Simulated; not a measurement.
# As monolayer: phonon inputs changed, part 2 of 2

Aim: a phonon run on As monolayer at the usual settings, then tests of other inputs against it.

DFT PBEsol, scalar-relativistic, plane waves, PAW.

So far, highest frequency on the path or at a solved wavevector (cm⁻¹): step 2 (phonons on a q mesh) 311.

### Step 3. Test: Methfessel-Paxton smearing 0.05 eV

The change under test: Methfessel-Paxton smearing 0.05 eV. Smearing changes how the states near the Fermi level or the gap screen a displacement. Against the base run the input also has a 2×2×1 q mesh and no Raman tensors.

Input file input.yaml:

```yaml
crystal:
  lattice:
    - [3.543705435, 0.0, 0.0]
    - [-1.7718527175, 3.0689389302, 0.0]
    - [0.0, 0.0, 26.58]
  atoms:
    - { symbol: As, position: [0.3333333333, 0.6666666667, 0.4023617815] }
    - { symbol: As, position: [0.6666666667, 0.3333333333, 0.3500836662] }
  periodic: [true, true, false]
kpoints:
  mp_grid: { grid: [12, 12, 1] }
hamiltonian:
  xc: pbesol
scf:
  occupations: { method: methfessel_paxton, width: 0.05 }
output:
  eigenvalues: true
phonons:
  method: dfpt
  dielectric: true
  qmesh: [2, 2, 1]
  temperatures: { t_max: 1000, t_step: 50 }
  qpath:
    path:
      - [0.0, 0.0, 0.0]
      - [0.5, 0.0, 0.0]
      - [0.33333333, 0.33333333, 0.0]
      - [0.0, 0.0, 0.0]
    npoints: 10
  isolated: true
```

The run is started by

```console
> dft run input.yaml --threads 8 --pin off --max-ram 14336MiB --backend cpu --events-out ev --progress --plain --runs-dir out
```

Numbers of over 12 decimals in the logs are rounded to 6 here.

Output:

```text
[...]
Crystal: 2 atoms, lattice volume = 289.069 Å³
Basis set: ecut = 420 eV, 5579 PW (Γ), exchange–correlation on 48×48×360 points (8 copies of the dense FFT grid, shifted against one another)
Bands: 19, of which v1, the nominal top of the filled ones, is band 15 counted from 1 (14 counted from 0)
Symmetry: 12 space group operations
k-points: 43 of 144 (irreducible under 2 space group operations, time reversal used)
[...]
SCF iter   1: F=—  HF=-9625.851066 eV  |F-HF|=—  |Δ(HF+E_count)|=         —  Δρ=1.06e-3  dr2=3.77e-3  ethr=1.77e-3  ⟨swp⟩=10.4  Hψ=5479  notcnv=0
[...]
SCF iter   8: F=-9625.849483 eV  HF=-9625.849483 eV  |F-HF|=7.28e-12  |Δ(HF+E_count)|=  8.06e-10  S|Δr|=    0.00e0  Δρ=6.81e-8  dr2=2.27e-11  ethr=1.00e-12  ⟨swp⟩=10.3  Hψ=6482  notcnv=0
SCF 1 converged in 8 iterations: F = -9625.849483 eV  dr2 = 2.27e-11
[...]
Bands: 16, of which v1, the nominal top of the filled ones, is band 15 counted from 1 (14 counted from 0)
k-points: 56 of 196 (irreducible under 2 space group operations, time reversal used)
[...]
Eigensolver: Dense (56 Hₖ)
SCF iter   1: F=—  HF=-9625.847523 eV  |F-HF|=—  |Δ(HF+E_count)|=         —  Δρ=3.30e-5  dr2=1.28e-6  ethr=1.00e-1
[...]
SCF iter   3: F=-9625.847523 eV  HF=-9625.847523 eV  |F-HF|=1.24e-8  |Δ(HF+E_count)|=   2.61e-7  S|Δr|=    0.00e0  Δρ=4.92e-6  dr2=3.20e-8  ethr=1.53e-9
SCF 1 converged in 3 iterations: F = -9625.847523 eV  dr2 = 3.20e-8
[...]
NSCF: frozen V_eff on 19 k-points
WARN: eigensolver did not converge in 12 slots of this pass, the one above among them; of largest residual over every band (k=16): 1 band(s) unlocked (lowest unlocked band 18, counted from 0; max residual 2.31e-3 eV among the unlocked bands, 2.31e-3 eV over every band); of lowest unlocked band (k=0): band 18
[...]
SCF converged after 8 iterations
Stability not checked: this state was not tested for a lower state beside it, because cold or Methfessel-Paxton smearing, or corrected tetrahedra, fill the levels in a way that the test cannot read (fill_not_monotonic; see scf.lower_state_search)
Free energy (F): -9625.849483 eV
[...]
Internal energy: -9625.849483 eV  (E = F + TS)
E sigma→0 (E₀):  -9625.849483 eV
Fermi energy:    -4.559685 eV
Step filling:    the computed levels leave a gap of 1.4819 eV = 29.6 smearing widths at the electron count; against every level under it full and every level over it empty, smearing changes F+E_penalty+E_count by +2.83e-96 meV and its σ→0 estimate by -3.08e-94 meV
[...]
--- Band table (eV; the first three rows and the last of 43) ---
  k-point 0: bands = [... 11 lower, -12.6677, -6.0693, -5.2997, -5.2997, -3.2108, -1.7575, -1.7575, -0.4721]
  k-point 1: bands = [... 11 lower, -12.6428, -6.2464, -6.0171, -5.5234, -2.6132, -1.8462 (-1.8462°), -1.5308, -0.3298]
  k-point 2: bands = [... 11 lower, -12.6161, -7.6665, -6.0144, -5.8969, -3.0651, -1.0952 (-1.0952°), -1.0915, 0.0189]
  k-point 42: bands = [... 11 lower, -14.1197, -9.3029, -8.4852, -6.4919, -2.8354, -1.8899, -0.3021, 2.2126]
  ° read free of the cell's end (the report's vacuum.weakly_bound_levels)
[...]
ASR residual: 8.007e-5 → 0.000e0 eV/Å²; symmetrization residual: 3.316e-6 eV/Å²
[...]
ASR residual per site (eV/Å²): 8.01e-5 6.50e-5
  Γ frequencies (cm⁻¹): 0.00 0.00 0.00 243.20 243.20 311.28
  ε∞ (high-frequency dielectric tensor):
        3.246108     0.000000     0.000000
        0.000000     3.246108    -0.000000
        0.000000    -0.000000     1.150626
[...]
4.750898     0.000000     0.000000
        0.000000     4.750898    -0.000000
        0.000000    -0.000000     0.318598
[...]
Born effective charges Z* (e; rows j = field, columns β = displacement):
    site 0:
         0.00000    0.00000    0.00000
         0.00000    0.00000   -0.00000
         0.00000   -0.00000    0.00000
    site 1:
        -0.00000   -0.00000   -0.00000
        -0.00000    0.00000    0.00000
        -0.00000    0.00000    0.00000
  Z* charge neutrality: 7.790e-3 e pre-enforcement
  solved inside a basis spanned on kpoints, on 14×14×1 k-points, its susceptibility summed on 18×18×1: ε∞ is read to err by 1.3e-2, Z* by 2.1e-2 e (field_mesh: kpoints solves on kpoints)
  optical modes at Γ without the LO–TO term, one row a degenerate level:
      ω (cm⁻¹)  modes    IR ((D/Å)²/amu)
        243.20      2             0.0000
        311.28      1             0.0000
--- Phonons (arbitrary-q DFPT): 2 irreducible q on the 2×2×1 mesh ---
[...]
interpolated dispersion: 31 rows × 6 modes
[...]
```

The job ended after 43 s (8 threads of Arm Neoverse V2, shared host; peak memory 1.4 GiB; 5.3 min of CPU time).

Numbers from this step:

```
sum-rule residual before enforcement                  : 8.01e-5 eV/Å²
miss of the charge sum rule                           : 0.007790 e
estimated error of the dielectric tensor              : 0.01286
estimated error of the Born charges                   : 0.02084 e
lowest frequency on the path                          : -19.71 cm⁻¹
lowest mode on the q mesh (acoustic modes at Γ apart) : 62.53 cm⁻¹
```

Frequencies (cm⁻¹) solved at each irreducible wavevector; negative means imaginary. Frequencies by wavevector, by row:

```tsv
q in reciprocal lattice units	star	mode 1	mode 2	mode 3	mode 4	mode 5	mode 6
0 0 0	1	0	0	0	243.2	243.2	311.3
0 -0.5 0	3	62.5	71.8	96.4	227.8	236.3	272.6
```

Patterns of degenerate modes are one choice out of their space. Modes at Γ:

```tsv
mode	frequency (cm⁻¹)	symmetry
1	0.0	acoustic
2	0.0	acoustic
3	0.0	acoustic
4	243.2	Eg
5	243.2	Eg
6	311.3	A1g
```

Displacements in mode 4 (243.2 cm⁻¹), the largest set to 1:
```
As1 -0.21 -1.00  0.00
As2  0.21  1.00  0.00
```

Displacements in mode 6 (311.3 cm⁻¹), the largest set to 1:
```
As1  0.00  0.00  1.00
As2  0.00  0.00 -1.00
```

With Methfessel-Paxton smearing 0.05 eV the modes at Γ move by less than 0.1 cm⁻¹. The gap is many times the width, so the smearing changes the occupations by next to nothing.

### Step 4. Test: three SCF iterations

The change under test: three SCF iterations. The ground state may not be reached. Against the base run the input also has no Raman tensors and no q mesh.

input.yaml, the sections that differ from step 3:

```yaml
scf:
  occupations: { method: fixed }
  max_iter: 3
phonons:
  method: dfpt
  dielectric: true
# crystal, kpoints, hamiltonian, output: as in step 3
```

Output:

```text
Warning: phonons.dielectric: true without phonons.rigid_motions: the static dielectric tensor ε⁰ will be withheld (ε∞, Z* and the rows of modes are given); for a crystal or a slab, whose only rigid motions are the translations, set phonons.rigid_motions: translations
Warning: crystal.symmetry: narrowed to the stabiliser of the run's FFT grids — unitary ops 12 → 6. A phonons.method: dfpt run fills in the rows of the dynamical matrix that it does not solve by its symmetry operations, which is exact only for operations that map its FFT grids onto themselves: filled in by any other, the frequencies could depend on the order in which like atoms are typed, or, by more than the grids' own error, on where the crystal sits among the grids' points. Excluded: 6 operations. The run can therefore solve more perturbations, solve them on more k-points, or both, and cost more. [rest of the remark cut]
Engine: dft, aarch64-unknown-linux-gnu
Pseudopotentials: kind: paw
Pseudopotential: As, paw, valence charge 15, recommended cutoff 420 eV (normal), As.paw
Functional definition: PBEsol
  exchange = pbesol_x
  correlation = pbesol_c
Crystal: 2 atoms, lattice volume = 289.069 Å³
Basis set: ecut = 420 eV, 5579 PW (Γ), exchange–correlation on 48×48×360 points (8 copies of the dense FFT grid, shifted against one another)
Bands: 19, of which v1, the nominal top of the filled ones, is band 15 counted from 1 (14 counted from 0)
Symmetry: 12 space group operations
k-points: 43 of 144 (irreducible under 2 space group operations, time reversal used)
Non-local potential: As, projectors of the file, l = 0: 2, l = 1: 2, l = 2: 3, l = 3: 1
PAW form: soft (Blöchl's): semilocal exchange-correlation on the pseudo side does not see the compensation charge
PAW frozen core: As, regenerated for the run's functional, and the local potential with it (the file was generated under x = pbe(κ = 0.804, μ = 0.219515), c = pbe(β = 0.066725))
PAW one-centre angular grid: As, 590 points (default); XC on 64 Gauss nodes
Initial density: superposition of atomic densities (neutral atoms: chi_scale 0, normalization atom), corrected by the library's trained network
Initial wavefunctions: pseudopotential atomic-orbital guess
Functional: x = pbesol(κ = 0.804, μ = 0.123457), c = pbesol(β = 0.046)
SCF iter   1: F=—  HF=-9625.849683 eV  |F-HF|=—  |Δ(HF+E_count)|=         —  Δρ=1.12e-3  dr2=4.33e-3  ethr=1.77e-3  ⟨swp⟩=15.0  Hψ=11317  notcnv=0
preconditioner: auto → none  [insulator: Δε(μ)=1.482 eV  Ē_g=9.587 eV  n_scr=14 (ndim 8)  ℏωp=6.9 eV  f_vac=0.796  ε∞_Penn≈1.5]
SCF iter   2: F=—  HF=-9625.849170 eV  |F-HF|=—  |Δ(HF+E_count)|=   5.12e-4  Δρ=4.37e-4  dr2=4.55e-4  ethr=1.44e-5  ⟨swp⟩=7.4  Hψ=5214  notcnv=0
SCF iter   3: F=—  HF=-9625.849419 eV  |F-HF|=—  |Δ(HF+E_count)|=   2.49e-4  Δρ=1.56e-4  dr2=4.15e-5  ethr=1.52e-6  ⟨swp⟩=6.9  Hψ=4427  notcnv=0
Error: did not converge after 3 iterations: dr2 = 4.15e-5 (threshold 1.00e-10), under the density mixer `msr1`, which `scf.mixing.algorithm: auto` chose by the deck's other keys (type `scf.mixing.algorithm: msr1` to keep it); at k-index 0, counted from 0 in this SCF's own list of k-points, the highest band that the last eigensolve's fill by count filled, -5.302786 eV, and the lowest that it left empty, -3.213772 eV,  [...]
```

It took 1.5 s on 8 threads; peak memory 0.7 GiB.

The run stopped without converging, so none of its numbers is a property of the system.

The program's message: “did not converge after 3 iterations: dr2 = 4.15e-5 (threshold 1.00e-10), under the density mixer `msr1`, which `scf.mixing.algorithm: auto` chose by the deck's other keys (type `scf.mixing.algorithm: …”

The fault put into the input: too few SCF iterations.

### Step 5. What came out

```
highest optical mode at the zone centre (no LO-TO term), base                               : 311 cm⁻¹
lowest optical zone-centre mode, base                                                       : 243 cm⁻¹
highest optical mode at the zone centre (no LO-TO term), Methfessel-Paxton smearing 0.05 eV : 311 cm⁻¹
lowest optical zone-centre mode, Methfessel-Paxton smearing 0.05 eV                         : 243 cm⁻¹
```

**Reading.** With Methfessel-Paxton smearing 0.05 eV the modes at Γ move by less than 0.1 cm⁻¹. The gap is many times the width, so the smearing changes the occupations by next to nothing. With three SCF iterations the run did not converge: too few SCF iterations. In a sheet or slab the interpolated bending branch near Γ is rough, since the rotational sum rule isn't imposed. Dielectric tensors refer to the cell with its vacuum. The starting cell was built on a prototype and not taken from a measurement. These are harmonic frequencies at zero temperature: anharmonic shifts, linewidths and thermal expansion are left out.

[Logs are printed without paths, hosts, clocks, repeated set-up lines and the standing remarks that a program may print on its own settings, such as how far it seeks lower states.]

[Hosts, paths, dates, database ids (printed as entryN), source tags and the programs' standing remarks are cut or masked in the printed files.]
